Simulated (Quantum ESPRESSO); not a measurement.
# NaMgF3 (Neighborite): zone-centre phonons, part 3 of 4

Aim: the zone-centre modes of NaMgF3 (Neighborite).

Quantum ESPRESSO 7.5; DFT LDA, scalar-relativistic, plane waves, PseudoDojo norm-conserving pseudopotentials.

So far. Step 6 (Zone-centre analysis): The rule also moves an optical mode by 2.2 cm⁻¹. Step 7 (Modes along a direction of q (1 0 0)): The field moves 3 modes; the highest of them now lies at 672 cm⁻¹, where the highest that moved away lay at 592.

The database entry behind the starting cell lists a temperature of 1273 K, so it need not match the best structure at ambient conditions.

### Step 8. Ground state, volume × 0.94

Bonds stiffen under compression, so frequencies follow the volume; the atoms are not relaxed anew.

The input, scf.in:

```
 &control
    calculation='scf',
    prefix='x',
    outdir='./tmp',
    pseudo_dir='./pseudo',
    tprnfor=.true.,
    tstress=.true.,
 /
 &system
    ibrav=0,
    nat=5,
    ntyp=3,
    ecutwfc=97.0,
    occupations='fixed',
    nbnd=22,
 /
 &electrons
    conv_thr=1.0d-12,
    mixing_beta=0.7,
    electron_maxstep=100,
 /
ATOMIC_SPECIES
 Na     22.9898  Na.upf
 Mg     24.3050  Mg.upf
 F      18.9984  F.upf
CELL_PARAMETERS angstrom
     3.751505600    0.000000000    0.000000000
     0.000000000    3.751505600    0.000000000
     0.000000000    0.000000000    3.751505600
ATOMIC_POSITIONS crystal
 Na     0.000000000   0.000000000   0.000000000
 Mg     0.500000000   0.500000000   0.500000000
 F      0.500000000   0.500000000   0.000000000
 F      0.000000000   0.500000000   0.500000000
 F      0.500000000   0.000000000   0.500000000
K_POINTS automatic
 8 8 8 0 0 0
```

Run with:

```sh
OMP_NUM_THREADS=1 mpirun -n 4 pw.x -nk 4 -in scf.in > scf.out
```

The log of the run:

```text
[banners, grids, parts of the stress and lines that vanish by symmetry left out]
[banner, memory and clock lines left out]
Program PWSCF v.7.5

[...]
kinetic-energy cutoff     =      97.0000  Ry
     charge density cutoff     =     388.0000  Ry
     scf convergence threshold =      1.0E-12
[...]
Exchange-correlation= SLA  PW   NOGX NOGC
                           (   1   4   0   0   0   0   0)
[...]
48 Sym. Ops., with inversion, found
[...]
number of k points=    35
[...]
End of self-consistent calculation
[...]
highest occupied, lowest unoccupied level (ev):     2.4733    8.8731
!    total energy              =    -357.92198980 Ry
[...]
convergence has been achieved in  12 iterations
[...]
atom    1 type  1   force =     0.00000000    0.00000000    0.00000000
     atom    2 type  2   force =     0.00000000    0.00000000    0.00000000
     atom    3 type  3   force =     0.00000000    0.00000000    0.00000000
     atom    4 type  3   force =     0.00000000    0.00000000    0.00000000
     atom    5 type  3   force =     0.00000000    0.00000000    0.00000000
     Total force =     0.000000     Total SCF correction =     0.000000
[...]
total   stress  (Ry/bohr**3)                   (kbar)     P=       60.48
[...]
XML data file, charge density, pseudopotentials, collected wavefunctions
```

The job ended after 17 s (4 MPI ranks of Arm Neoverse V2, shared host).

Read from the output:

```
volume per atom   : 10.56 Å³
pressure          : 6.048 GPa
gap on the k-mesh : 6.400 eV
```

### Step 9. Zone-centre response, volume × 0.94

It starts from a fresh copy of the ground state of step 8.

The input, ph.in:

```
phonons
 &inputph
    prefix='x',
    outdir='./tmp',
    fildyn='s.dyn',
    tr2_ph=1.0d-18,
    epsil=.true.,
 /
0.000000000000 0.000000000000 0.000000000000
```

Run with:

```sh
OMP_NUM_THREADS=1 mpirun -n 4 ph.x -nk 4 -in ph.in > ph.out
```

The log of the run:

```text
[banners, grids, parts of the stress and lines that vanish by symmetry left out]
[banner, memory and clock lines left out]
Program PHONON v.7.5

[...]
Exchange-correlation= PW
                           (   1   4   0   0   0   0   0)
[...]
kinetic-energy cut-off    =      97.0000  Ry
     charge density cut-off    =     388.0000  Ry
     convergence threshold     =      1.0E-18
[...]
Exchange-correlation= PW
                           (   1   4   0   0   0   0   0)
[...]
q = (   0.0000000   0.0000000   0.0000000 )
     49 Sym.Ops. (with q -> -q+G )
     G cutoff =  493.9476  (  45961 G-vectors)     FFT grid: ( 45, 45, 45)
     number of k points=    35
[...]
Mode symmetry, O_h (m-3m)  point group:
[...]
Dielectric constant
[...]
End of electric fields calculation
          Dielectric constant in cartesian axis
          (       1.996743547       0.000000000       0.000000000 )
          (       0.000000000       1.996743547       0.000000000 )
          (       0.000000000       0.000000000       1.996743547 )
          Effective charges (d Force / dE) in cartesian axis without acoustic sum rule applied (asr)
           atom    1  Na    Mean Z*:        1.13275
      Ex  (        1.13275        0.00000        0.00000 )
      Ey  (        0.00000        1.13275        0.00000 )
      Ez  (        0.00000        0.00000        1.13275 )
           atom    2  Mg    Mean Z*:        1.87827
      Ex  (        1.87827        0.00000        0.00000 )
      Ey  (        0.00000        1.87827        0.00000 )
      Ez  (        0.00000        0.00000        1.87827 )
           atom    3  F     Mean Z*:       -1.00351
      Ex  (       -0.88734        0.00000        0.00000 )
      Ey  (        0.00000       -0.88734        0.00000 )
      Ez  (        0.00000        0.00000       -1.23585 )
           atom    4  F     Mean Z*:       -1.00351
      Ex  (       -1.23585        0.00000        0.00000 )
      Ey  (        0.00000       -0.88734        0.00000 )
      Ez  (        0.00000        0.00000       -0.88734 )
           atom    5  F     Mean Z*:       -1.00351
      Ex  (       -0.88734        0.00000        0.00000 )
      Ey  (        0.00000       -1.23585        0.00000 )
      Ez  (        0.00000        0.00000       -0.88734 )
          Effective charges Sum: Mean:        0.00049
[...]
Effective charges (d Force / dE) in cartesian axis with asr applied:
           atom    1  Na    Mean Z*:        1.13265
[...]
atom    2  Mg    Mean Z*:        1.87817
[...]
atom    3  F     Mean Z*:       -1.00361
[...]
atom    4  F     Mean Z*:       -1.00361
[...]
atom    5  F     Mean Z*:       -1.00361
[...]
Representation #   1 modes #   1   2   3
[...]
End of self-consistent calculation
     Convergence has been achieved
     Representation #   2 modes #   4   5   6
[...]
End of self-consistent calculation
     Convergence has been achieved
     Representation #   3 modes #   7   8   9
[...]
End of self-consistent calculation
     Convergence has been achieved
     Representation #   4 modes #  10  11  12
[...]
[... iterations left out ...]
      iter #   6   av.it.:  12.8
      thresh= 1.276E-08 alpha_mix =  0.700 |ddv_scf|^2 =  1.544E-16
```

Elapsed: 8.9 min, on 4 MPI ranks.

The run was cut off at its time limit.

### Step 10. Self-consistent run for the response, volume × 0.97

Edit scf.in of step 8 so:

```diff
@@ -26,5 +26,5 @@
 CELL_PARAMETERS angstrom
-     3.751505600    0.000000000    0.000000000
-     0.000000000    3.751505600    0.000000000
-     0.000000000    0.000000000    3.751505600
+     3.790998035    0.000000000    0.000000000
+     0.000000000    3.790998035    0.000000000
+     0.000000000    0.000000000    3.790998035
 ATOMIC_POSITIONS crystal
```

Run with:

```sh
OMP_NUM_THREADS=1 mpirun -n 4 pw.x -nk 4 -in scf.in > scf.out
```

The log of the run:

```text
[banners, grids, parts of the stress and lines that vanish by symmetry left out]
[banner, memory and clock lines left out]
Program PWSCF v.7.5

[...]
kinetic-energy cutoff     =      97.0000  Ry
     charge density cutoff     =     388.0000  Ry
     scf convergence threshold =      1.0E-12
[...]
Exchange-correlation= SLA  PW   NOGX NOGC
                           (   1   4   0   0   0   0   0)
[...]
48 Sym. Ops., with inversion, found
[...]
number of k points=    35
[...]
End of self-consistent calculation
[...]
highest occupied, lowest unoccupied level (ev):     2.1665    8.4060
!    total energy              =    -357.92538284 Ry
[...]
convergence has been achieved in  12 iterations
[...]
atom    1 type  1   force =     0.00000000    0.00000000    0.00000000
     atom    2 type  2   force =     0.00000000    0.00000000    0.00000000
     atom    3 type  3   force =     0.00000000    0.00000000    0.00000000
     atom    4 type  3   force =     0.00000000    0.00000000    0.00000000
     atom    5 type  3   force =     0.00000000    0.00000000    0.00000000
     Total force =     0.000000     Total SCF correction =     0.000000
[...]
total   stress  (Ry/bohr**3)                   (kbar)     P=       27.72
[...]
XML data file, charge density, pseudopotentials, collected wavefunctions
```

The job ended after 16 s (4 MPI ranks).

Read from the output:

- volume per atom: 10.90 Å³
- pressure: 2.772 GPa
- gap on the k-mesh: 6.240 eV

### Step 11. Zone-centre response, volume × 0.97

It starts from a fresh copy of the ground state of step 10.

ph.in is that of step 9.

Run with:

```sh
OMP_NUM_THREADS=1 mpirun -n 4 ph.x -nk 4 -in ph.in > ph.out
```

The log of the run:

```text
[banners, grids, parts of the stress and lines that vanish by symmetry left out]
[banner, memory and clock lines left out]
Program PHONON v.7.5

[...]
Exchange-correlation= PW
                           (   1   4   0   0   0   0   0)
[...]
kinetic-energy cut-off    =      97.0000  Ry
     charge density cut-off    =     388.0000  Ry
     convergence threshold     =      1.0E-18
[...]
Exchange-correlation= PW
                           (   1   4   0   0   0   0   0)
[...]
q = (   0.0000000   0.0000000   0.0000000 )
     49 Sym.Ops. (with q -> -q+G )
     G cutoff =  504.4020  (  47401 G-vectors)     FFT grid: ( 45, 45, 45)
     number of k points=    35
[...]
Mode symmetry, O_h (m-3m)  point group:
[...]
Dielectric constant
[...]
End of electric fields calculation
          Dielectric constant in cartesian axis
          (       1.990506055       0.000000000       0.000000000 )
          (       0.000000000       1.990506055       0.000000000 )
          (       0.000000000       0.000000000       1.990506055 )
          Effective charges (d Force / dE) in cartesian axis without acoustic sum rule applied (asr)
           atom    1  Na    Mean Z*:        1.13627
      Ex  (        1.13627        0.00000        0.00000 )
      Ey  (        0.00000        1.13627        0.00000 )
      Ez  (        0.00000        0.00000        1.13627 )
           atom    2  Mg    Mean Z*:        1.88945
      Ex  (        1.88945        0.00000        0.00000 )
      Ey  (        0.00000        1.88945        0.00000 )
      Ez  (        0.00000        0.00000        1.88945 )
           atom    3  F     Mean Z*:       -1.00841
      Ex  (       -0.88810        0.00000        0.00000 )
      Ey  (        0.00000       -0.88810        0.00000 )
      Ez  (        0.00000        0.00000       -1.24905 )
           atom    4  F     Mean Z*:       -1.00841
      Ex  (       -1.24905        0.00000        0.00000 )
      Ey  (        0.00000       -0.88810        0.00000 )
      Ez  (        0.00000        0.00000       -0.88810 )
           atom    5  F     Mean Z*:       -1.00841
      Ex  (       -0.88810        0.00000        0.00000 )
      Ey  (        0.00000       -1.24905        0.00000 )
      Ez  (        0.00000        0.00000       -0.88810 )
          Effective charges Sum: Mean:        0.00048
[...]
Effective charges (d Force / dE) in cartesian axis with asr applied:
           atom    1  Na    Mean Z*:        1.13618
[...]
atom    2  Mg    Mean Z*:        1.88935
[...]
atom    3  F     Mean Z*:       -1.00851
[...]
atom    4  F     Mean Z*:       -1.00851
[...]
atom    5  F     Mean Z*:       -1.00851
[...]
Representation #   1 modes #   1   2   3
[...]
End of self-consistent calculation
     Convergence has been achieved
     Representation #   2 modes #   4   5   6
[...]
End of self-consistent calculation
     Convergence has been achieved
     Representation #   3 modes #   7   8   9
[...]
End of self-consistent calculation
     Convergence has been achieved
     Representation #   4 modes #  10  11  12
[...]
[... iterations left out ...]
      iter #   7   av.it.:  13.5
      thresh= 1.228E-09 alpha_mix =  0.700 |ddv_scf|^2 =  2.101E-18
```

It took 9.5 min on 4 MPI ranks.

The run was cut off at its time limit.

### Step 12. Ground state, volume × 1.03

Edit scf.in of step 10 so:

```diff
@@ -26,5 +26,5 @@
 CELL_PARAMETERS angstrom
-     3.790998035    0.000000000    0.000000000
-     0.000000000    3.790998035    0.000000000
-     0.000000000    0.000000000    3.790998035
+     3.867604493    0.000000000    0.000000000
+     0.000000000    3.867604493    0.000000000
+     0.000000000    0.000000000    3.867604493
 ATOMIC_POSITIONS crystal
```

Run with:

```sh
OMP_NUM_THREADS=1 mpirun -n 4 pw.x -nk 4 -in scf.in > scf.out
```

The log of the run:

```text
[banners, grids, parts of the stress and lines that vanish by symmetry left out]
[banner, memory and clock lines left out]
Program PWSCF v.7.5

[...]
kinetic-energy cutoff     =      97.0000  Ry
     charge density cutoff     =     388.0000  Ry
     scf convergence threshold =      1.0E-12
[...]
Exchange-correlation= SLA  PW   NOGX NOGC
                           (   1   4   0   0   0   0   0)
[...]
48 Sym. Ops., with inversion, found
[...]
number of k points=    35
[...]
End of self-consistent calculation
[...]
highest occupied, lowest unoccupied level (ev):     1.6126    7.5584
!    total energy              =    -357.92550524 Ry
[...]
convergence has been achieved in  11 iterations
[...]
atom    1 type  1   force =     0.00000000    0.00000000    0.00000000
     atom    2 type  2   force =     0.00000000    0.00000000    0.00000000
     atom    3 type  3   force =     0.00000000    0.00000000    0.00000000
     atom    4 type  3   force =     0.00000000    0.00000000    0.00000000
     atom    5 type  3   force =     0.00000000    0.00000000    0.00000000
     Total force =     0.000000     Total SCF correction =     0.000000
[...]
total   stress  (Ry/bohr**3)                   (kbar)     P=      -23.82
[...]
XML data file, charge density, pseudopotentials, collected wavefunctions
```

Run time: 16 s. Hardware: 4 MPI ranks.

This step gave:

- volume per atom: 11.57 Å³
- pressure: -2.382 GPa
- gap on the k-mesh: 5.946 eV

### Step 13. Linear response at Γ, volume × 1.03

It starts from a fresh copy of the ground state of step 12.

ph.in is that of step 11.

Run with:

```sh
OMP_NUM_THREADS=1 mpirun -n 4 ph.x -nk 4 -in ph.in > ph.out
```

The log of the run:

```text
[banners, grids, parts of the stress and lines that vanish by symmetry left out]
[banner, memory and clock lines left out]
Program PHONON v.7.5

[...]
Exchange-correlation= PW
                           (   1   4   0   0   0   0   0)
[...]
kinetic-energy cut-off    =      97.0000  Ry
     charge density cut-off    =     388.0000  Ry
     convergence threshold     =      1.0E-18
[...]
Exchange-correlation= PW
                           (   1   4   0   0   0   0   0)
[...]
q = (   0.0000000   0.0000000   0.0000000 )
     49 Sym.Ops. (with q -> -q+G )
     G cutoff =  524.9934  (  50301 G-vectors)     FFT grid: ( 45, 45, 45)
     number of k points=    35
[...]
Mode symmetry, O_h (m-3m)  point group:
[...]
Dielectric constant
[...]
End of electric fields calculation
          Dielectric constant in cartesian axis
          (       1.978752392       0.000000000       0.000000000 )
          (       0.000000000       1.978752392       0.000000000 )
          (       0.000000000       0.000000000       1.978752392 )
          Effective charges (d Force / dE) in cartesian axis without acoustic sum rule applied (asr)
           atom    1  Na    Mean Z*:        1.14243
      Ex  (        1.14243        0.00000        0.00000 )
      Ey  (        0.00000        1.14243        0.00000 )
      Ez  (        0.00000        0.00000        1.14243 )
           atom    2  Mg    Mean Z*:        1.91110
      Ex  (        1.91110        0.00000        0.00000 )
      Ey  (        0.00000        1.91110        0.00000 )
      Ez  (        0.00000        0.00000        1.91110 )
           atom    3  F     Mean Z*:       -1.01768
      Ex  (       -0.88941        0.00000        0.00000 )
      Ey  (        0.00000       -0.88941        0.00000 )
      Ez  (        0.00000        0.00000       -1.27422 )
           atom    4  F     Mean Z*:       -1.01768
      Ex  (       -1.27422        0.00000        0.00000 )
      Ey  (        0.00000       -0.88941        0.00000 )
      Ez  (        0.00000        0.00000       -0.88941 )
           atom    5  F     Mean Z*:       -1.01768
      Ex  (       -0.88941        0.00000        0.00000 )
      Ey  (        0.00000       -1.27422        0.00000 )
      Ez  (        0.00000        0.00000       -0.88941 )
          Effective charges Sum: Mean:        0.00048
[...]
Effective charges (d Force / dE) in cartesian axis with asr applied:
           atom    1  Na    Mean Z*:        1.14234
[...]
atom    2  Mg    Mean Z*:        1.91100
[...]
atom    3  F     Mean Z*:       -1.01778
[...]
atom    4  F     Mean Z*:       -1.01778
[...]
atom    5  F     Mean Z*:       -1.01778
[...]
Representation #   1 modes #   1   2   3
[...]
End of self-consistent calculation
     Convergence has been achieved
     Representation #   2 modes #   4   5   6
[...]
End of self-consistent calculation
     Convergence has been achieved
     Representation #   3 modes #   7   8   9
[...]
End of self-consistent calculation
     Convergence has been achieved
     Representation #   4 modes #  10  11  12
[...]
End of self-consistent calculation
     Convergence has been achieved
     Representation #   5 modes #  13  14  15
[...]
iter #   1   av.it.:   6.4
      thresh= 1.000E-02 alpha_mix =  0.700 |ddv_scf|^2 =  3.633E-07
```

The job ended after 10 min (4 MPI ranks).

The run was cut off at its time limit.

(Continued in part 4 of 4.)

[Host names and launcher messages were left out of these logs when they were recorded.]

[Logs are printed without paths, hosts, clocks, repeated set-up lines and the standing remarks that a program may print on its own settings, such as how far it seeks lower states.]

[Hosts, paths, dates, database ids (printed as entryN), source tags and the programs' standing remarks are cut or masked in the printed files.]
